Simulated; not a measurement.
# AlFe (Pm-3m): thermal expansion from first principles

Wanted: α(T), C_P(T) and B(T) of AlFe in the quasi-harmonic approximation.

Main program and level: unnamed code; DFT LDA, scalar-relativistic, plane waves, PAW.

## (1) Set-up

The structure is cubic, space group Pm-3m (No. 221). Conventional cell: a = 2.910 Å, b = 2.910 Å, c = 2.910 Å, α = 90.00°, β = 90.00°, γ = 90.00°. Nearest to Al lie 8 Fe at 2.52 Å. Nearest to Fe lie 8 Al at 2.52 Å. Farther neighbours are not listed.

## (2) Probe on a coarse mesh

Before spending time, one coarse run tells the gap and the pressure of the starting cell.

File input.yaml:

```yaml
crystal:
  lattice:
    - [2.91, 0.0, 0.0]
    - [0.0, 2.91, 0.0]
    - [0.0, 0.0, 2.91]
  atoms:
    - { symbol: Al, position: [0.0, 0.0, 0.0] }
    - { symbol: Fe, position: [0.5, 0.5, 0.5], spin: 4.0 }
kpoints:
  mp_grid: { grid: [6, 6, 6] }
hamiltonian:
  xc: lda
scf:
  occupations: { method: gaussian, width: 0.1 }
  lower_state_search: "off"
output:
  forces: true
  stress: true
  eigenvalues: true
  populations: true
magnetization:
  spin_polarized: true
```

Command:

```
dft run input.yaml --threads 8 --pin off --max-ram 16384MiB --backend cpu --events-out ev --progress --plain --runs-dir out
```

Numbers of over 12 decimals in the logs are rounded to 6 here.

The log of the run:

```text
Engine: dft, aarch64-unknown-linux-gnu
Pseudopotentials: kind: paw
Pseudopotential: Al, paw, valence charge 3, recommended cutoff 420 eV (normal), Al.paw
Pseudopotential: Fe, paw, valence charge 16, recommended cutoff 420 eV (normal), Fe.paw
Functional definition: SPW92
  exchange = slater_x
  correlation = pw_c
Crystal: 2 atoms, lattice volume = 24.642 Å³
Basis set: ecut = 420 eV, 461 PW (Γ)
Bands: 16, of which v1, the nominal top of the filled ones, is band 10 counted from 1 (9 counted from 0)
Symmetry: 48 space group operations
Space group: Pm-3m (ITA 221), of the structure as read, at distance tolerance 2.9e-5 Å
Magnetic group: BNS 221.92 (UNI 1594), of the structure as read, at distance tolerance 2.9e-5 Å
k-points: 20 of 216
Non-local potential: Al, projectors of the file, l = 0: 2, l = 1: 2, l = 2: 1
Non-local potential: Fe, projectors of the file, l = 0: 3, l = 1: 2, l = 2: 3, l = 3: 1
PAW form: soft (Blöchl's): semilocal exchange-correlation on the pseudo side does not see the compensation charge
PAW frozen core: Al, regenerated for the run's functional, and the local potential with it (the file was generated under x = pbe(κ = 0.804, μ = 0.219515), c = pbe(β = 0.066725))
PAW frozen core: Fe, regenerated for the run's functional, and the local potential with it (the file was generated under x = pbe(κ = 0.804, μ = 0.219515), c = pbe(β = 0.066725))
PAW one-centre angular grid: Al, 110 points (default); XC on 64 Gauss nodes
PAW one-centre angular grid: Fe, 590 points (default); XC on 64 Gauss nodes
Initial density: superposition of atomic densities (chi_scale 0.1, normalization cell)
Starting moments: Σ|m| = 4 μB on 1 of 2 sites
Initial wavefunctions: pseudopotential atomic-orbital guess
Functional: x = slater, c = lda
iter 1 solved again at ethr=1.69e-3 eV; its pass at ethr=3.10e-3 eV (dr2=3.20e-1 eV) is discarded
SCF iter   1: F=—  HF=-4932.851306 eV  |F-HF|=—  |Δ(HF+E_count)|=         —  Δρ=1.07e-1 (↑1.07e-1 ↓1.07e-1)  dr2=3.20e-1  dr2_m=2.55e0  M=2.208 μB ∫|m|=2.481 μB  β_m=0.30  ethr=1.69e-3  ⟨swp⟩=1.0  Hψ=3843  notcnv=0
Mixer restart at iter 1: flushing history
preconditioner: auto → none  [metal: Δε(μ)=0.035 eV  Ē_g=10.351 eV  σ=0.100 eV  W_gap=0.19  n_scr=6 (ndim 8)  ℏωp=24.8 eV  f_vac=0.000  D(μ)=3.49/eV (n_scr^D=56)  sad-step TF]
spin-set hold released at iteration 1 (the charge has settled, or the pull on large starting moments outlasts its swing): the magnetisation degrees of freedom join the quasi-Newton model from the next iteration; the mixer history was flushed
SCF iter   2: F=—  HF=-4933.021979 eV  |F-HF|=—  |Δ(HF+E_count)|=   1.71e-1  Δρ=8.98e-2 (↑8.98e-2 ↓8.21e-2)  dr2=2.12e-1  dr2_m=1.63e0  M=2.088 μB ∫|m|=2.363 μB  β_m=0.56  ethr=1.68e-3  ⟨swp⟩=2.0  Hψ=876  notcnv=0
SCF iter   3: F=—  HF=-4933.701732 eV  |F-HF|=—  |Δ(HF+E_count)|=   6.80e-1  Δρ=8.27e-2 (↑2.65e-2 ↓8.27e-2)  dr2=2.42e0  dr2_m=1.99e-1  M=1.473 μB ∫|m|=1.740 μB  β_m=0.42  ethr=1.11e-3  ⟨swp⟩=2.5  Hψ=1435  notcnv=0  defer=13
SCF iter   4: F=—  HF=-4933.446455 eV  |F-HF|=—  |Δ(HF+E_count)|=   2.55e-1  Δρ=5.26e-2 (↑5.26e-2 ↓3.37e-2)  dr2=6.73e-2  dr2_m=4.05e-1  M=0.955 μB ∫|m|=1.297 μB  β_m=0.71  ethr=1.11e-3  ⟨swp⟩=2.9  Hψ=1475  notcnv=0  defer=52
SCF iter   5: F=—  HF=-4933.530598 eV  |F-HF|=—  |Δ(HF+E_count)|=   8.41e-2  Δρ=2.65e-2 (↑2.65e-2 ↓1.15e-2)  dr2=5.02e-2  dr2_m=7.94e-2  M=0.748 μB ∫|m|=0.956 μB  β_m=0.85  ethr=3.54e-4  ⟨swp⟩=2.5  Hψ=1168  notcnv=0  defer=54
SCF iter   6: F=—  HF=-4933.545717 eV  |F-HF|=—  |Δ(HF+E_count)|=   1.51e-2  Δρ=1.26e-2 (↑1.26e-2 ↓7.44e-3)  dr2=4.27e-3  dr2_m=2.24e-2  M=0.739 μB ∫|m|=0.858 μB  β_m=0.93  ethr=2.64e-4  ⟨swp⟩=1.6  Hψ=766  notcnv=0  defer=54
SCF iter   7: F=—  HF=-4933.550555 eV  |F-HF|=—  |Δ(HF+E_count)|=   4.84e-3  Δρ=3.92e-3 (↑3.92e-3 ↓6.83e-4)  dr2=1.79e-3  dr2_m=1.07e-3  M=0.668 μB ∫|m|=0.743 μB  β_m=0.96  ethr=2.25e-5  ⟨swp⟩=2.2  Hψ=1082  notcnv=0  defer=56
SCF iter   8: F=—  HF=-4933.550704 eV  |F-HF|=—  |Δ(HF+E_count)|=   1.48e-4  Δρ=9.15e-4 (↑9.15e-4 ↓3.35e-4)  dr2=8.72e-5  dr2_m=8.52e-5  M=0.678 μB ∫|m|=0.758 μB  β_m=0.98  ethr=9.45e-6  ⟨swp⟩=1.5  Hψ=642  notcnv=0  defer=56
SCF iter   9: F=—  HF=-4933.550728 eV  |F-HF|=—  |Δ(HF+E_count)|=   2.40e-5  Δρ=1.88e-4 (↑1.09e-4 ↓1.88e-4)  dr2=2.95e-6  dr2_m=4.80e-6  M=0.683 μB ∫|m|=0.764 μB  β_m=0.96  ethr=4.59e-7  ⟨swp⟩=1.5  Hψ=653  notcnv=0  defer=56
SCF iter  10: F=—  HF=-4933.550728 eV  |F-HF|=—  |Δ(HF+E_count)|=   7.70e-7  Δρ=4.56e-5 (↑4.56e-5 ↓9.72e-6)  dr2=2.36e-7  dr2_m=1.71e-7  M=0.684 μB ∫|m|=0.765 μB  β_m=0.98  ethr=1.55e-8  ⟨swp⟩=1.8  Hψ=721  notcnv=0  defer=56
SCF iter  11: F=-4933.550728 eV  HF=-4933.550728 eV  |F-HF|=3.32e-10  |Δ(HF+E_count)|=   5.76e-8  Δρ=2.51e-6 (↑2.51e-6 ↓7.34e-7)  dr2=1.88e-10  dr2_m=4.86e-10  M=0.684 μB ∫|m|=0.765 μB  ethr=5.26e-10  ⟨swp⟩=7.4  Hψ=2493  notcnv=0
SCF 1 converged in 11 iterations: F = -4933.550728 eV  dr2 = 1.88e-10
  greatest PAW one-centre occupation: 1.002 electrons in one spin orbital (limit 2), on the Fe atom at site 1 (counted from 0), in its partial waves of l = 1
SCF converged after 11 iterations
Magnetization: 0.6836 μB (9.8418 up, 9.1582 down)
Absolute magnetization: 0.7652 μB (∫|ρ↑−ρ↓|, with the PAW one-centre terms)
Spin contamination: 0.0066 ħ² per cell (⟨S²⟩ above its minimum at these occupations)
Per-site moments (μB) at R_I (Å): [(-0.021333, 1.039555), (0.707188, 1.039555)]
Free energy (F): -4933.550728 eV
Harris-Foulkes:  -4933.550728 eV  (|F-HF|=3.32e-10)
Internal energy: -4933.540169 eV  (E = F + TS)
E sigma→0 (E₀):  -4933.545449 eV
Entropy (-TS):   -0.010560 eV (-5.280 meV/atom)
Fermi energy:    13.082242 eV
--- Per-component energies (eV) ---
  E_band       = -260.405023
  E_kinetic    = 380.557259
  E_local      = -2789.926196  (includes V_loc(G=0)·N_el)
  E_nonlocal   = 231.447409
  E_hartree    = 1201.703877
  E_xc         = -158.127454
  E_vxc        = -183.023871  (∫ρ·V_xc dr)
  E_paw        = -1748.891985  (= ΣΔE_a)
  E_vpaw       = -302.868325  (= ΣTr[D̂ρ^β])
  E_aug_tail   = 0.000771  (compensation charges beyond the density's cutoff)
  E_ewald      = -2050.761102
  E_core_change = 0.457252  (= ΣΔE_core)
  E_smearing   = -0.010560  (= −TS)
  E_closure    = 0.000000  (closes the sum)
  Σ components = -4933.550728   (vs F -4933.550728, Δ=0.00e0)
--- Forces (eV/Å), atoms counted from 1 ---
  atom   1  Al    -0.00000000     0.00000000     0.00000000
  atom   2  Fe     0.00000000    -0.00000000     0.00000000
  max |Σ_I F_I| component: 6.52e-29 eV/Å
--- Stress (GPa, compression-positive) ---
      -16.416251       0.000000       0.000000
        0.000000     -16.416251       0.000000
        0.000000      -0.000000     -16.416251
  P = ⅓ Tr σ = -16.4163 GPa (-164.163 kbar)
--- Band table (eV; the first three rows and the last of 40) ---
  k-point 0 ↑: bands = [... 6 lower, 10.7251, 12.8094, 12.8094, 12.8094, 19.2199, 19.2199, 19.2199, 22.2972, ... 2 higher]
  k-point 1 ↑: bands = [... 6 lower, 10.8609, 12.5441, 12.5441, 12.8385, 16.5416, 19.9195, 19.9195, 22.1844, ... 2 higher]
  k-point 2 ↑: bands = [... 6 lower, 11.1515, 12.0934, 12.0934, 12.8973, 14.3373, 21.6964, 21.6964, 21.9112, ... 2 higher]
  k-point 19 ↓: bands = [... 6 lower, 10.0654, 14.0925, 14.0925, 16.1485, 16.1485, 16.1485, 16.8832, 19.2943, ... 2 higher]
--- Löwdin populations: 2 sites ---
  site symbol       q [e]    m [muB]
     0     Al      3.1419    -0.0464
     1     Fe     15.6994     0.7335
  spilling = 0.008353 (of n_electrons = 19.000000)
```

Run time: 1 s. Hardware: 8 threads of Arm Neoverse V1, shared host; peak memory 0.28 GiB; 2.6 s of CPU time.

Reading the cycles: dr2 is the Hartree energy of the density residual (eV), the measure of convergence; HF is the Harris–Foulkes estimate of the energy, which meets the free energy F at convergence.

This step gave:

| Property | Result |
| --- | --- |
| magnetization | 0.6836 μB |
| absolute magnetization | 0.7652 μB |
| site moments | -0.02133, 0.7072 μB |
| pressure | -16.42 GPa |
| volume per atom | 12.32 Å³/atom |
| gap on the k-mesh | 0 eV |

Site moment by atom:

```tsv
atom	site moment (μB)
Al1	-0.021
Fe2	0.707
```

The start is under -16 GPa at this level and looks like a metal on this mesh.

## (3) A loose first relaxation

The start is far from rest, so a relaxation with loose thresholds first brings it near the minimum.

input.yaml, the sections that differ from step 2:

```yaml
crystal:
  lattice:
    - [2.91, 0.0, 0.0]
    - [0.0, 2.91, 0.0]
    - [0.0, 0.0, 2.91]
  atoms:
    - { symbol: Al, position: [0.0, 0.0, 0.0] }
    - { symbol: Fe, position: [0.5, 0.5, 0.5], spin: 0.78 }
relax:
  adjacent_minimum: "off"
  f_tol: 0.05
  max_steps: 80
  cell: { stress_tol: 0.5 }
# kpoints, hamiltonian, scf, output, magnetization: as in step 2
```

The log of the run:

```text
[...]
Crystal: 2 atoms, lattice volume = 24.642 Å³
Basis set: ecut = 420 eV, 461 PW (Γ)
Bands: 14, of which v1, the nominal top of the filled ones, is band 10 counted from 1 (9 counted from 0)
Symmetry: 48 space group operations
[...]
k-points: 20 of 216
[...]
Starting moments: Σ|m| = 0.78 μB on 1 of 2 sites
[...]
SCF iter   1: F=—  HF=-4933.874191 eV  |F-HF|=—  |Δ(HF+E_count)|=         —  Δρ=2.75e-2 (↑2.75e-2 ↓2.27e-2)  dr2=7.11e-1  dr2_m=1.83e-2  M=0.625 μB ∫|m|=0.690 μB  β_m=0.30  ethr=3.10e-3  ⟨swp⟩=4.2  Hψ=2634  notcnv=0
[...]
SCF iter   7: F=—  HF=-4933.550016 eV  |F-HF|=—  |Δ(HF+E_count)|=   5.00e-4  Δρ=3.61e-4 (↑1.18e-4 ↓3.61e-4)  dr2=1.65e-5  dr2_m=1.10e-5  M=0.673 μB ∫|m|=0.755 μB  β_m=0.30  ethr=1.27e-8  ⟨swp⟩=2.0  Hψ=936  notcnv=0  defer=7
[...]
spin-set hold released at iteration 7 (site moments contracting): the magnetisation degrees of freedom join the quasi-Newton model from the next iteration; the mixer history was flushed
SCF iter   8: F=—  HF=-4933.550343 eV  |F-HF|=—  |Δ(HF+E_count)|=   3.26e-4  Δρ=3.31e-4 (↑3.31e-4 ↓2.25e-4)  dr2=5.97e-6  dr2_m=1.64e-5  M=0.675 μB ∫|m|=0.756 μB  β_m=0.65  ethr=1.27e-8  ⟨swp⟩=2.1  Hψ=931  notcnv=0  defer=7
[...]
SCF iter  13: F=-4933.550728 eV  HF=-4933.550728 eV  |F-HF|=5.22e-9  |Δ(HF+E_count)|=   8.84e-9  Δρ=2.75e-6 (↑2.75e-6 ↓2.63e-6)  dr2=5.71e-9  dr2_m=1.33e-10  M=0.684 μB ∫|m|=0.765 μB  ethr=5.26e-10  ⟨swp⟩=4.6  Hψ=1805  notcnv=0
SCF 1 converged in 13 iterations: F = -4933.550728 eV  dr2 = 5.71e-9
[...]
relax step   1: F+E_penalty+E_count = -4933.55072848 eV  Δ(F+E_penalty+E_count) = +0.000e0 eV  max|allowed force component| = 2.044e-29 eV/Å  Δτ_max = 0.0000 Å  P = -16.416 GPa  Ω = 24.642 Å³  (13 SCF iters, dr2 threshold 1.00e-7 eV, accepted)
Crystal: 2 atoms, lattice volume = 22.997 Å³
[...]
Starting moments: Σ|m| = 0.78 μB on 1 of 2 sites; this step starts from the density that it was given
[...]
SCF iter   8: F=-4933.669241 eV  HF=-4933.669241 eV  |F-HF|=3.75e-10  |Δ(HF+E_count)|=   2.16e-8  Δρ=3.55e-6 (↑1.91e-6 ↓3.55e-6)  dr2=1.06e-9  dr2_m=1.50e-9  M=0.631 μB ∫|m|=0.698 μB  ethr=1.05e-9  ⟨swp⟩=4.5  Hψ=2131  notcnv=0
SCF 2 converged in 8 iterations: F = -4933.669241 eV  dr2 = 1.06e-9
relax step   2: F+E_penalty+E_count = -4933.66924134 eV  Δ(F+E_penalty+E_count) = -1.185e-1 eV  max|allowed force component| = 3.238e-30 eV/Å  Δτ_max = 0.0000 Å  P = -5.768 GPa  Ω = 22.997 Å³  energy of the carried Pulay correction = +1.203e-3 eV  (8 SCF iters, dr2 threshold 2.00e-7 eV, accepted)
Crystal: 2 atoms, lattice volume = 22.194 Å³
[...]
SCF iter   9: F=-4933.682290 eV  HF=-4933.682290 eV  |F-HF|=2.73e-12  |Δ(HF+E_count)|=   3.45e-8  Δρ=3.05e-7 (↑3.05e-7 ↓2.68e-7)  dr2=1.75e-11  dr2_m=1.16e-11  M=0.577 μB ∫|m|=0.631 μB  ethr=1.05e-9  ⟨swp⟩=4.5  Hψ=2033  notcnv=0
SCF 3 converged in 9 iterations: F = -4933.682290 eV  dr2 = 1.75e-11
relax step   3: F+E_penalty+E_count = -4933.68229018 eV  Δ(F+E_penalty+E_count) = -1.305e-2 eV  max|allowed force component| = 4.191e-30 eV/Å  Δτ_max = 0.0000 Å  P = +0.985 GPa  Ω = 22.194 Å³  energy of the carried Pulay correction = +1.820e-3 eV  (9 SCF iters, dr2 threshold 2.00e-7 eV, accepted)
[...]
relax step   4: F+E_penalty+E_count = -4933.68253622 eV  Δ(F+E_penalty+E_count) = -2.460e-4 eV  max|allowed force component| = 1.381e-30 eV/Å  Δτ_max = 0.0000 Å  P = -0.035 GPa  Ω = 22.308 Å³  energy of the carried Pulay correction = +1.731e-3 eV  (6 SCF iters, dr2 threshold 2.00e-7 eV, accepted)
[...]
SCF iter   5: F=-4933.681546 eV  HF=-4933.681546 eV  |F-HF|=5.37e-11  |Δ(HF+E_count)|=   1.61e-9  Δρ=2.43e-6 (↑2.43e-6 ↓1.65e-6)  dr2=4.88e-10  dr2_m=5.63e-10  M=0.588 μB ∫|m|=0.645 μB  ethr=1.05e-11  ⟨swp⟩=4.2  Hψ=1701  notcnv=0
SCF 5 converged in 5 iterations: F = -4933.681546 eV  dr2 = 4.88e-10
relax step   5: F+E_penalty+E_count = -4933.68154616 eV  Δ(F+E_penalty+E_count) = +9.901e-4 eV  max|allowed force component| = 1.080e-29 eV/Å  Δτ_max = 0.0000 Å  P = -0.128 GPa  Ω = 22.308 Å³  stress off target by 1.28e-1 GPa  SCF on the basis re-selected at this cell (its energy is not comparable with the rows above)  (5 SCF iters)
basis re-selected at this cell: Δ(F+E_penalty+E_count) = +9.901e-4 eV, ΔP = -0.093 GPa vs the last step (what re-selecting the basis moved, of the pressure what is left beyond the Pulay correction that the steps carried, after the strain that the cell walked since its last selection, with what the two solves' SCF thresholds leave and, on support functions, any second-order correction that the steps lacked; it is no m [...]
SCF converged after 5 iterations
Magnetization: 0.5884 μB (9.7942 up, 9.2058 down)
Absolute magnetization: 0.6451 μB (∫|ρ↑−ρ↓|, with the PAW one-centre terms)
[...]
Per-site moments (μB) at R_I (Å): [(-0.013986, 1.005632), (0.597954, 1.005632)]
Free energy (F): -4933.681546 eV
[...]
Internal energy: -4933.672731 eV  (E = F + TS)
E sigma→0 (E₀):  -4933.677139 eV
Entropy (-TS):   -0.008815 eV (-4.408 meV/atom)
Fermi energy:    14.663625 eV
[...]
--- Stress (GPa, compression-positive) ---
       -0.128251       0.000000      -0.000000
        0.000000      -0.128251      -0.000000
       -0.000000      -0.000000      -0.128251
  P = ⅓ Tr σ = -0.1283 GPa (-1.283 kbar)
--- Band table (eV; the first three rows and the last of 40) ---
  k-point 0 ↑: bands = [... 6 lower, 12.0563, 14.5345, 14.5345, 14.5345, 21.4595, 21.4595, 21.4595, 24.4599]
  k-point 1 ↑: bands = [... 6 lower, 12.2156, 14.2285, 14.2285, 14.5692, 18.6406, 22.2121, 22.2121, 24.2720]
  k-point 2 ↑: bands = [... 6 lower, 12.5593, 13.7103, 13.7103, 14.6394, 16.2956, 23.8255, 24.0880, 24.0880]
  k-point 19 ↓: bands = [... 6 lower, 11.3143, 15.8378, 15.8378, 17.9268, 17.9268, 17.9268, 19.5007, 21.5926]
--- Relaxed structure (4 steps of the walk, 4 accepted, 1 SCFs on fresh bases) ---
  F+E_penalty+E_count = -4933.68154616 eV   max|allowed force component| = 1.080e-29 eV/Å   (the final SCF, on the basis selected at the relaxed cell)
  cell:  # Å, volume = 22.3076 Å³
    - [2.815039, 0, 0]
    - [0, 2.815039, 0]
    - [0, 0, 2.815039]
  atoms:
    - { symbol: Al, position: [0, 0, 0] }
    - { symbol: Fe, position: [0.5, 0.5, 0.5] }
--- Löwdin populations: 2 sites ---
  site symbol       q [e]    m [muB]
     0     Al      3.0826    -0.0323
     1     Fe     15.7572     0.6236
  spilling = 0.008432 (of n_electrons = 19.000000)
```

Run time: 1.7 s. Hardware: 8 threads; peak memory 0.29 GiB.

Step by step:

```tsv
step	energy less that of the first step (eV)	largest force component (eV/Å)	pressure (GPa)	volume (Å³)
1	0.0000	0.0000	-16.42	24.64
2	-0.1185	0.0000	-5.77	23.00
3	-0.1316	0.0000	0.98	22.19
4	-0.1318	0.0000	-0.03	22.31
5*	-0.1308	0.0000	-0.13	22.31
```

Relaxation steps marked * repeat the geometry before them on a plane-wave basis chosen anew for their cell, so energy and pressure can jump there.

The run keeps the 48 symmetry operations that it works with, so distortions that break them were not tested.

```tsv
conventional cell, symmetrised	before	after	change
a (Å)	2.910	2.815	-3.3 %
b (Å)	2.910	2.815	-3.3 %
c (Å)	2.910	2.815	-3.3 %
volume (Å³/atom)	12.32	11.15	-9.5 %
```

The relaxed structure:

```xyz
2
Lattice="2.8150 0.0000 0.0000 0.0000 2.8150 0.0000 0.0000 0.0000 2.8150" Properties=species:S:1:pos:R:3 pbc="T T T"
Al    0.0000    0.0000    0.0000
Fe    1.4075    1.4075    1.4075
```

Numbers from this step:

```yaml
magnetization: 0.5884 μB
absolute_magnetization: 0.6451 μB
site_moments: -0.01399, 0.5980 μB
pressure: -0.1283 GPa
volume_per_atom: 11.15 Å³/atom
```

Site moment by atom:

```tsv
atom	site moment (μB)
Al1	-0.014
Fe2	0.598
```

The relaxation ends with a pressure of -0.13 GPa.

## (4) Relaxation

Phonons are second derivatives about a minimum, so cell and atoms are relaxed first, inside the symmetry of the start.

input.yaml, the sections that differ from step 3:

```yaml
crystal:
  lattice:
    - [2.8150386102, 0.0, 0.0]
    - [0.0, 2.8150386102, 0.0]
    - [0.0, 0.0, 2.8150386102]
  atoms:
    - { symbol: Al, position: [0.0, 0.0, 0.0] }
    - { symbol: Fe, position: [0.5, 0.5, 0.5], spin: 0.66 }
kpoints:
  mp_grid: { grid: [14, 14, 14] }
relax:
  adjacent_minimum: "off"
  f_tol: 0.005
  max_steps: 80
  cell: { stress_tol: 0.05 }
# hamiltonian, scf, output, magnetization: as in step 3
```

The log of the run:

```text
[...]
Crystal: 2 atoms, lattice volume = 22.308 Å³
Basis set: ecut = 420 eV, 461 PW (Γ)
Bands: 14, of which v1, the nominal top of the filled ones, is band 10 counted from 1 (9 counted from 0)
Symmetry: 48 space group operations
[...]
k-points: 120 of 2744
[...]
Starting moments: Σ|m| = 0.66 μB on 1 of 2 sites
[...]
cell:  # Å, volume = 22.3141 Å³
    - [2.815310, 0, 0]
    - [0, 2.815310, 0.0]
    - [0, 0.0, 2.815310]
  atoms:
    - { symbol: Al, position: [0, 0, 0] }
    - { symbol: Fe, position: [0.5, 0.5, 0.5] }
--- Löwdin populations: 2 sites ---
  site symbol       q [e]    m [muB]
     0     Al      3.0940    -0.0399
     1     Fe     15.7517     0.6583
  spilling = 0.008117 (of n_electrons = 19.000000)
[key lines of the parts left out:]
SCF converged after 4 iterations
Magnetization: 0.6193 μB (9.8097 up, 9.1903 down)
Free energy (F): -4933.671838 eV
Fermi energy:    14.741224 eV
P = ⅓ Tr σ = 0.0447 GPa (0.447 kbar)
```

Run time: 2.7 s. Hardware: 8 threads; peak memory 0.37 GiB.

Little changed from the start: no atom moved by 0.005 Å and no cell edge by 0.1 %.

This step gave:

- magnetization: 0.6193 μB
- absolute magnetization: 0.6783 μB
- site moments: -0.01606, 0.6282 μB
- pressure: 0.04467 GPa
- volume per atom: 11.16 Å³/atom

## (5) Relaxing to small residual forces and stress

The thresholds are tightened for a last relaxation ahead of the phonons, and where mesh or smearing change with them the cell follows.

input.yaml, the sections that differ from step 4:

```yaml
crystal:
  lattice:
    - [2.8153098574, 0.0, 0.0]
    - [0.0, 2.8153098574, 0.0]
    - [0.0, 0.0, 2.8153098574]
  atoms:
    - { symbol: Al, position: [0.0, 0.0, 0.0] }
    - { symbol: Fe, position: [0.5, 0.5, 0.5], spin: 0.69 }
kpoints:
  mp_grid: { grid: [16, 16, 16] }
scf:
  occupations: { method: gaussian, width: 0.15 }
  lower_state_search: "off"
relax:
  adjacent_minimum: "off"
  f_tol: 0.001
  max_steps: 60
  cell: { stress_tol: 0.01 }
# hamiltonian, output, magnetization: as in step 4
```

The log of the run:

```text
[...]
Crystal: 2 atoms, lattice volume = 22.314 Å³
Basis set: ecut = 420 eV, 461 PW (Γ)
Bands: 14, of which v1, the nominal top of the filled ones, is band 10 counted from 1 (9 counted from 0)
Symmetry: 48 space group operations
[...]
k-points: 165 of 4096
[...]
Starting moments: Σ|m| = 0.69 μB on 1 of 2 sites
[...]
cell:  # Å, volume = 22.3268 Å³
    - [2.815846, 0, 0]
    - [0, 2.815846, 0]
    - [0, 0, 2.815846]
  atoms:
    - { symbol: Al, position: [0, 0, 0] }
    - { symbol: Fe, position: [0.5, 0.5, 0.5] }
--- Löwdin populations: 2 sites ---
  site symbol       q [e]    m [muB]
     0     Al      3.0947    -0.0419
     1     Fe     15.7514     0.6701
  spilling = 0.008101 (of n_electrons = 19.000000)
[key lines of the parts left out:]
SCF converged after 7 iterations
Magnetization: 0.6306 μB (9.8153 up, 9.1847 down)
Free energy (F): -4933.679459 eV
Fermi energy:    14.746197 eV
P = ⅓ Tr σ = 0.0008 GPa (0.008 kbar)
```

Elapsed: 4.3 s, on 8 threads; peak memory 0.4 GiB; 29 s of CPU time.

Little changed from the start: no atom moved by 0.005 Å and no cell edge by 0.1 %.

Numbers from this step:

```
magnetization          : 0.6306 μB
absolute magnetization : 0.6901 μB
site moments           : -0.01648, 0.6386 μB
pressure               : 8.19e-4 GPa
```

The residual pressure is 8.2e-4 GPa, small enough for phonons.

(Part 1 of 2 ends here.)

[Logs are printed without paths, hosts, clocks, repeated set-up lines and the standing remarks that a program may print on its own settings, such as how far it seeks lower states.]

[Hosts, paths, dates, database ids (printed as entryN), source tags and the programs' standing remarks are cut or masked in the printed files.]

[A step with changed settings may run another functional than the one named; its input shows which.]
